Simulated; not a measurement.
# 1T-NiS2 monolayer in a perpendicular field, part 3 of 3

Wanted: the out-of-plane response of the 1T-NiS2 monolayer. A positive field points along +c.

Plane-wave DFT, PBE-D3(BJ), built-in PAW.

So far. Step 8 (Atoms held, field -0.25 V/Å): The dipole is -0.0592 e·Å, and the gap 0.526 eV.

## Step 9: Response, atoms held

This step: plane-wave DFT, PBE-D3(BJ), built-in PAW; response to a field along the normal, atoms held.

The dipoles give the slope, and the difference of two potentials shows where the field is screened.

This step gave:

```yaml
equivalent_conductor_thickness_p_eps_0ae: 4.497 Å
distance_between_the_outer_atoms: 2.359 Å
```

Table of dipole of the cell by applied field:

```
applied field (V/Å)  dipole of the cell (e·Å)
             -0.250                   -0.0592
             -0.030                  -0.00710
              0.000                         0
              0.030                   0.00710
              0.150                    0.0355
              0.250                    0.0592
```

Local field over the applied field, running mean. From the potentials at -0.03 and 0.03 V/Å; running mean over 2.5 Å. Local field over applied field against z:

```
z (Å)  local field over applied field
  4.5                           0.999
  5.0                           0.996
  5.5                           0.988
  6.0                           0.967
  6.5                           0.918
  7.0                           0.814
  7.5                           0.659
  8.0                           0.482
  8.5                           0.305
  9.0                           0.156
  9.5                          0.0607
 10.0                          0.0237
 10.5                          0.0291
 11.0                          0.0813
 11.5                           0.194
 12.0                           0.353
 12.5                           0.533
 13.0                           0.706
 13.5                           0.849
 14.0                           0.936
 14.5                           0.975
 15.0                           0.991
 15.5                           0.997
 16.0                           0.999
```

Electrons, planar mean, per unit field. Induced electron density against z:

```
z (Å)  induced electron density (e/Å³ per V/Å)
  4.5                                   5.9e-6
  5.0                                   1.8e-5
  5.5                                   5.4e-5
  6.0                                   1.5e-4
  6.5                                   4.1e-4
  7.0                                  0.00104
  7.5                                  0.00232
  8.0                                  0.00354
  8.5                                  0.00217
  9.0                                   9.6e-4
  9.5                                   4.1e-4
 10.0                                   1.8e-5
 10.5                                   8.1e-5
 11.0                                  -7.4e-4
 11.5                                 -0.00100
 12.0                                 -0.00283
 12.5                                 -0.00336
 13.0                                 -0.00189
 13.5                                  -8.1e-4
 14.0                                  -3.1e-4
 14.5                                  -1.2e-4
 15.0                                  -4.0e-5
 15.5                                  -1.3e-5
 16.0                                  -4.3e-6
```

The smaller of the gaps on the path and on the k-mesh, counted as 0 under 0.03 eV. The gap stays at 0.526 eV for applied field from -0.25 to 0.25 V/Å.

By hand: between -0.03 and 0.03 V/Å the dipole changes by 0.01420 e·Å, a slope of 0.2367 e·Å²/V. A perfect conductor of thickness t has p = ε₀AEt, so t = 180.95 × 0.2367 / 9.524 = 4.50 Å (e/ε₀ = 180.95 V·Å, A in Å²).

The induced dipole is that of a conductor 4.50 Å thick.

## Step 10: Field on, atoms free, field 0.1 V/Å

This step: plane-wave DFT, PBE-D3(BJ), built-in PAW.

Now the atoms may follow the field. A weak field makes forces of meV/Å to tens of meV/Å, so the force tolerance is set well below the usual one.

input.yaml

```yaml
crystal:
  lattice:
    - [3.3161944163, 0.0, 0.0]
    - [-1.6580972082, 2.8719086084, 0.0]
    - [0.0, 0.0, 20.3591468275]
  atoms:
    - { symbol: S, position: [0.6666666667, 0.3333333333, 0.4420617463] }
    - { symbol: Ni, position: [0.0, 0.0, 0.5] }
    - { symbol: S, position: [0.3333333333, 0.6666666667, 0.5579382537] }
kpoints:
  mp_grid: { grid: [12, 12, 1] }
hamiltonian:
  xc: pbe
  dispersion: d3bj
scf:
  occupations: { method: fermi_dirac, width: 0.05 }
  convergence: { dr2_threshold: 1.0e-10 }
efield:
  axis: 3
  dipole_correction: true
  ramp_position: 0.97
  ramp_width: 0.06
  amplitude: 0.1
relax:
  f_tol: 0.001
  max_steps: 60
output:
  write_potential: true
  write_density: true
  volumetric_format: npy
```

On the command line:

```console
$ dft run input.yaml --threads 2 --pin off --max-ram 3072MiB --backend cpu --events-out ev --progress --plain --runs-dir out
```

Numbers of over 12 decimals in the logs are rounded to 6 here.

The log of the run:

```text
[...]
Crystal: 3 atoms, lattice volume = 193.897 Å³
Basis set: ecut = 420 eV, 3861 PW (Γ), exchange–correlation on 48×48×288 points (8 copies of the dense FFT grid, shifted against one another)
Bands: 19, of which v1, the nominal top of the filled ones, is band 15 counted from 1 (14 counted from 0)
Symmetry: 6 space group operations
k-points: 19 of 144 (time reversal used)
[...]
SCF iter   1: F=—  HF=-7645.713269 eV  |F-HF|=—  |Δ(HF+E_count)|=         —  Δρ=3.82e-2  dr2=3.11e0  ethr=3.10e-3  p=0.024 e·Å  D=2.22e-2 V/Å  ΔV_dip=-0.45 eV  dr2_dipole=1.13e-5  V_vac-E_F(+/−)=7.40/6.04 eV  ⟨swp⟩=9.5  Hψ=2432  notcnv=0
[...]
SCF iter  15: F=-7645.269784 eV  HF=-7645.269784 eV  |F-HF|=1.82e-11  |Δ(HF+E_count)|=  3.64e-11  Δρ=3.64e-8  dr2=2.68e-12  ethr=1.00e-12  p=0.024 e·Å  D=2.21e-2 V/Å  ΔV_dip=-0.45 eV  dr2_dipole=1.65e-13  V_vac-E_F(+/−)=6.16/4.80 eV  ⟨swp⟩=6.0  Hψ=1908  notcnv=0
SCF 1 converged in 15 iterations: F = -7645.269784 eV  dr2 = 2.68e-12
[...]
relax step   1: F+E_penalty+E_count = -7645.26978436 eV  Δ(F+E_penalty+E_count) = +0.000e0 eV  max|allowed force component| = 1.752e-3 eV/Å  Δτ_max = 0.0000 Å  (15 SCF iters, accepted)
[...]
SCF iter   6: F=-7645.269784 eV  HF=-7645.269784 eV  |F-HF|=2.55e-10  |Δ(HF+E_count)|=   1.04e-9  Δρ=1.78e-7  dr2=1.09e-11  ethr=1.00e-12  p=0.024 e·Å  D=2.21e-2 V/Å  ΔV_dip=-0.45 eV  dr2_dipole=1.55e-13  V_vac-E_F(+/−)=6.16/4.80 eV  ⟨swp⟩=6.2  Hψ=2238  notcnv=0
SCF 2 converged in 6 iterations: F = -7645.269784 eV  dr2 = 1.09e-11
relax step   2: F+E_penalty+E_count = -7645.26978443 eV  Δ(F+E_penalty+E_count) = -7.557e-8 eV  max|allowed force component| = 8.674e-4 eV/Å  Δτ_max = 0.0000 Å  (6 SCF iters, accepted)
[...]
the band table was solved once a step of the walk had ended and its energy, with any forces and stress, was formed, with the checks that follow a solve (2306 applications of the Hamiltonian). They found nothing against the state; the energy, forces and stress were not computed again (output.eigenvalues in the input reference)
SCF converged after 6 iterations
Free energy (F): -7645.269784 eV
[...]
Internal energy: -7645.269504 eV  (E = F + TS)
E sigma→0 (E₀):  -7645.269644 eV
Entropy (-TS):   -0.000280 eV (-0.093 meV/atom)
Fermi energy:    -1.798178 eV
Dipole field:    D = 0.022082 V/Å  (p = 0.023662 e·Å, saw-weighted, corrected)
Work function:   not extracted (applied field tilts the vacuum); planar V_es + V_field profile in the machine report
[...]
--- Forces (eV/Å), atoms counted from 1 ---
  atom   1  S      0.00000000    -0.00000000     0.00049898
  atom   2  Ni    -0.00000000    -0.00000000    -0.00086451
  atom   3  S      0.00000000     0.00000000     0.00037435
  max |Σ_I F_I| component: 8.82e-6 eV/Å
--- Band table (eV; the first three rows and the last of 19) ---
  k-point 0: bands = [... 11 lower, -3.4564, -2.8892, -2.0327, -2.0327, -0.1567, -0.1567, 2.9383, 3.4190]
  k-point 1: bands = [... 11 lower, -3.5537, -2.7572, -2.3279, -2.1172, -0.5293, -0.2160, 3.0702, 3.5600]
  k-point 2: bands = [... 11 lower, -3.8427, -2.8394, -2.4653, -2.3859, -1.2507, -0.3174, 3.4293, 3.8970]
  k-point 18: bands = [... 11 lower, -5.0826, -4.3333, -3.5111, -3.5069, -1.2245, -1.2234, 4.8862, 6.5598]
--- Relaxed structure (2 steps of the walk, 2 accepted, 0 SCFs on fresh bases) ---
  F+E_penalty+E_count = -7645.26978443 eV   max|allowed force component| = 8.674e-4 eV/Å
  atoms:
    - { symbol: S, position: [0.666667, 0.333333, 0.442063] }
    - { symbol: Ni, position: [0, 0, 0.499998] }
    - { symbol: S, position: [0.333333, 0.666667, 0.557939] }
```

Run time: 25 s. Hardware: 2 threads of Arm Neoverse N1, shared host; peak memory 0.39 GiB.

No atom moved by 0.005 Å in the relaxation.

This step gave:

```yaml
energy_at_zero_smearing: -7645.2696 eV
dipole_along_the_normal: 0.02366 e·Å
```

The relaxation took 2 steps and lowered the energy by 7.6e-8 eV; the largest force on the free atoms ends at 8.7e-4 eV/Å.

The dipole is 0.0237 e·Å, and the gap on the mesh 0.527 eV.

## Step 11: Field on, atoms free, field -0.1 V/Å

The opposite sign, again from the field-free geometry; the difference of the two cancels what relaxes without a field.

input.yaml, as its differences from that of step 10:

```diff
@@ -22,3 +22,3 @@
   ramp_width: 0.06
-  amplitude: 0.1
+  amplitude: -0.1
 relax:
```

The log of the run:

```text
[...]
Crystal: 3 atoms, lattice volume = 193.897 Å³
Basis set: ecut = 420 eV, 3861 PW (Γ), exchange–correlation on 48×48×288 points (8 copies of the dense FFT grid, shifted against one another)
Bands: 19, of which v1, the nominal top of the filled ones, is band 15 counted from 1 (14 counted from 0)
Symmetry: 6 space group operations
k-points: 19 of 144 (time reversal used)
[...]
k-point 18: bands = [... 11 lower, -5.0826, -4.3333, -3.5111, -3.5069, -1.2245, -1.2234, 4.8862, 6.5598]
--- Relaxed structure (2 steps of the walk, 2 accepted, 0 SCFs on fresh bases) ---
  F+E_penalty+E_count = -7645.26978443 eV   max|allowed force component| = 8.678e-4 eV/Å
  atoms:
    - { symbol: S, position: [0.666667, 0.333333, 0.442061] }
    - { symbol: Ni, position: [0, 0, 0.500002] }
    - { symbol: S, position: [0.333333, 0.666667, 0.557937] }
[key lines of the parts left out:]
SCF converged after 6 iterations
Free energy (F): -7645.269784 eV
Fermi energy:    -1.798178 eV
Dipole field:    D = -0.022082 V/Å  (p = -0.023662 e·Å, saw-weighted, corrected)
```

Elapsed: 22 s, on 2 threads; peak memory 0.39 GiB; 27 s of CPU time.

No atom moved by 0.005 Å in the relaxation.

Numbers from this step:

```
dipole along the normal : -0.02366 e·Å
```

The relaxation took 2 steps and lowered the energy by 7.6e-8 eV; the largest force on the free atoms ends at 8.7e-4 eV/Å.

The dipole is -0.0237 e·Å, and the gap on the mesh 0.527 eV.

## Step 12: Response, atoms relaxed

This step: plane-wave DFT, PBE-D3(BJ), built-in PAW; response to a field along the normal, atoms relaxed.

The same analysis on the two relaxed runs holds the ionic part too; their mesh is coarser, so small differences from the held value can come from that.

This step gave:

- equivalent conductor thickness p/(ε₀AE): 4.496 Å

The dipole of the cell by applied field:

```
applied field (V/Å)  dipole of the cell (e·Å)
            -0.1000                   -0.0237
             0.1000                    0.0237
```

Local field over the applied field, running mean. From the potentials at -0.1 and 0.1 V/Å; running mean over 2.5 Å. The local field over applied field by z:

```
z (Å)  local field over applied field
 4.10                           0.999
 4.52                           0.999
 4.95                           0.996
 5.37                           0.991
 5.80                           0.978
 6.22                           0.951
 6.64                           0.894
 7.07                           0.796
 7.49                           0.661
 7.92                           0.511
 8.34                           0.356
 8.77                           0.219
 9.19                           0.114
 9.61                          0.0496
10.04                          0.0232
10.32                          0.0232
10.75                          0.0496
11.17                           0.114
11.59                           0.219
12.02                           0.356
12.44                           0.511
12.87                           0.661
13.29                           0.796
13.71                           0.894
14.14                           0.951
14.56                           0.978
14.99                           0.991
15.41                           0.996
15.83                           0.999
16.26                           0.999
```

Electrons, planar mean, per unit field. Induced electron density against z:

z (Å), induced electron density (e/Å³ per V/Å) and a bar from the least value:
```
     4.10    0.00000 ###############
     4.38    0.00000 ###############
     4.81    0.00001 ###############
     5.09    0.00002 ###############
     5.37    0.00004 ###############
     5.80    0.00010 ###############
     6.08    0.00018 ################
     6.36    0.00031 ################
     6.79    0.00070 ##################
     7.07    0.00117 ####################
     7.35    0.00186 #######################
     7.78    0.00314 ############################
     8.06    0.00353 ##############################
     8.34    0.00284 ###########################
     8.77    0.00113 ####################
     9.05    0.00101 ###################
     9.33    0.00099 ###################
     9.76    0.00127 ####################
    10.04    0.00186 #######################
    10.32   -0.00186 #######
    10.60   -0.00127 ##########
    11.03   -0.00099 ###########
    11.31   -0.00101 ###########
    11.59   -0.00113 ##########
    12.02   -0.00284 ###
    12.30   -0.00353 
    12.58   -0.00314 ##
    13.01   -0.00186 #######
    13.29   -0.00117 ##########
    13.57   -0.00070 ############
    14.00   -0.00031 ##############
    14.28   -0.00018 ##############
    14.56   -0.00010 ###############
    14.99   -0.00004 ###############
    15.27   -0.00002 ###############
    15.55   -0.00001 ###############
    15.98    0.00000 ###############
    16.26    0.00000 ###############
```

The induced dipole is that of a conductor 4.50 Å thick.

## Step 13: A changed input

This step: plane-wave DFT, PBE-D3(BJ), built-in PAW.

A run with a changed input: it repeats the earlier run at 0.03 V/Å with efield.dipole_correction from true to false.

input.yaml, the sections that differ from step 11:

```yaml
kpoints:
  mp_grid: { grid: [18, 18, 1] }
  band_path:
    path: [[0, 0, 0], [0.5, 0, 0], [0.33333333, 0.33333333, 0], [0, 0, 0]]
    npoints: 16
efield:
  axis: 3
  dipole_correction: false
  ramp_position: 0.97
  ramp_width: 0.06
  amplitude: 0.03
# crystal, hamiltonian, scf, output: as in step 11
# relax: removed
```

The log of the run:

```text
[...]
Crystal: 3 atoms, lattice volume = 193.897 Å³
Basis set: ecut = 420 eV, 3861 PW (Γ)
Bands: 19, of which v1, the nominal top of the filled ones, is band 15 counted from 1 (14 counted from 0)
Symmetry: 6 space group operations
k-points: 37 of 324 (time reversal used)
[...]
SCF iter   1: F=—  HF=-7645.274475 eV  |F-HF|=—  |Δ(HF+E_count)|=         —  Δρ=6.04e-3  dr2=7.09e-2  ethr=1.77e-3  p=0.000 e·Å  V_vac-E_F(+/−)=5.86/5.31 eV  ⟨swp⟩=8.9  Hψ=4618  notcnv=0
[...]
SCF iter  12: F=-7645.268664 eV  HF=-7645.268664 eV  |F-HF|=2.46e-11  |Δ(HF+E_count)|=  2.64e-11  Δρ=1.17e-7  dr2=2.10e-11  ethr=1.00e-12  p=0.009 e·Å  V_vac-E_F(+/−)=5.75/5.22 eV  ⟨swp⟩=4.1  Hψ=1974  notcnv=0
SCF 1 converged in 12 iterations: F = -7645.268664 eV  dr2 = 2.10e-11
[...]
SCF converged after 12 iterations
Free energy (F): -7645.268664 eV
[...]
Internal energy: -7645.268404 eV  (E = F + TS)
E sigma→0 (E₀):  -7645.268534 eV
Entropy (-TS):   -0.000260 eV (-0.087 meV/atom)
Fermi energy:    -1.799900 eV
Dipole field:    D = 0.008500 V/Å  (p = 0.009108 e·Å, saw-weighted)
Work function:   not extracted (applied field tilts the vacuum); planar V_es + V_field profile in the machine report
[...]
--- Band table (eV; the first three rows and the last of 37) ---
  k-point 0: bands = [... 11 lower, -3.4557, -2.8886, -2.0319, -2.0319, -0.1561, -0.1561, 3.0676, 3.3201]
  k-point 1: bands = [... 11 lower, -3.4976, -2.8267, -2.1758, -2.0689, -0.3332, -0.1846, 3.1295, 3.3828]
  k-point 2: bands = [... 11 lower, -3.6336, -2.6787, -2.4873, -2.1848, -0.7645, -0.2508, 3.3037, 3.5456]
  k-point 36: bands = [... 11 lower, -5.0819, -4.3328, -3.5092, -3.5076, -1.2236, -1.2231, 4.8873, 6.5786]
```

Wall time 29 s (2 threads); peak memory 0.45 GiB.

```
                               quantity  this run  earlier run  difference
          dipole along the normal (e·Å)  0.009108     0.007097      0.0020
                gap along the path (eV)    0.5264       0.5264           0
smallest direct gap along the path (eV)    0.9989       0.9989     -4.0e-6
```

With the dipole correction off, the periodic images add a field of their own to the typed one.

What moves beyond 0.01 in its unit (for the dipole 0.5 % and 5e-5 e·Å): dipole along the normal (+0.00201 e·Å).

These numbers are not those of the isolated slab.

## Step 14: The same run with other settings

An input spoilt on purpose, to show how the run answers: it repeats the earlier run at 0.03 V/Å with scf.occupations from method: fermi_dirac, width: 0.05 removed, and scf.max_iter set to 75.

input.yaml, as its differences from that of step 13:

```diff
@@ -18,7 +18,7 @@
 scf:
-  occupations: { method: fermi_dirac, width: 0.05 }
   convergence: { dr2_threshold: 1.0e-10 }
+  max_iter: 75
 efield:
   axis: 3
-  dipole_correction: false
+  dipole_correction: true
   ramp_position: 0.97
```

The log of the run:

```text
Error: YAML parse error: `scf.occupations.method` is required: fixed only where the cell keeps a band gap throughout the run, explicit beside scf.occupations.values (under evaluate: without them), else a smearing such as fermi_dirac (scf.occupations.width is optional; its entry in the input reference gives the default)
```

The job ended after 0.03 s (2 threads; peak memory 0.06 GiB).

The program refused the input before any cycle.

The program's message: “Error: YAML parse error: `scf.occupations.method` is required: fixed only where the cell keeps a band gap throughout the run, explicit beside scf.occupations.values (under evaluate: without them), els …”

The fault put into the input: no occupation method.

## Step 15: What came out

```
gap without field                             : 0.526 eV
ionisation energy, upper face                 : 5.73 eV
electron affinity, upper face                 : 5.21 eV
equivalent conductor thickness, atoms held    : 4.50 Å
equivalent conductor thickness, atoms relaxed : 4.50 Å
```

**Reading.** The induced dipole equals that of a perfect conductor 4.50 Å thick, while the outer atoms lie 2.36 Å apart; an out-of-plane ε follows only once a thickness t is chosen, by 1 − 1/ε = 4.50 Å / t. The gap stays within 0.01 eV of 0.53 eV over the fields run, up to 0.25 V/Å in size. Semilocal functionals give gaps that are too small, and excitons are not included. The main runs have no spin polarisation; a magnetic state could lie lower and would change these results.

[Logs are printed without paths, hosts, clocks, repeated set-up lines and the standing remarks that a program may print on its own settings, such as how far it seeks lower states.]

[Hosts, paths, dates, database ids (printed as entryN), source tags and the programs' standing remarks are cut or masked in the printed files.]

[Maps of the electrostatic potential energy from the program leave out the sawtooth potential of an applied field or a dipole correction, so their vacuum need not be flat; planar profiles and work functions include it.]
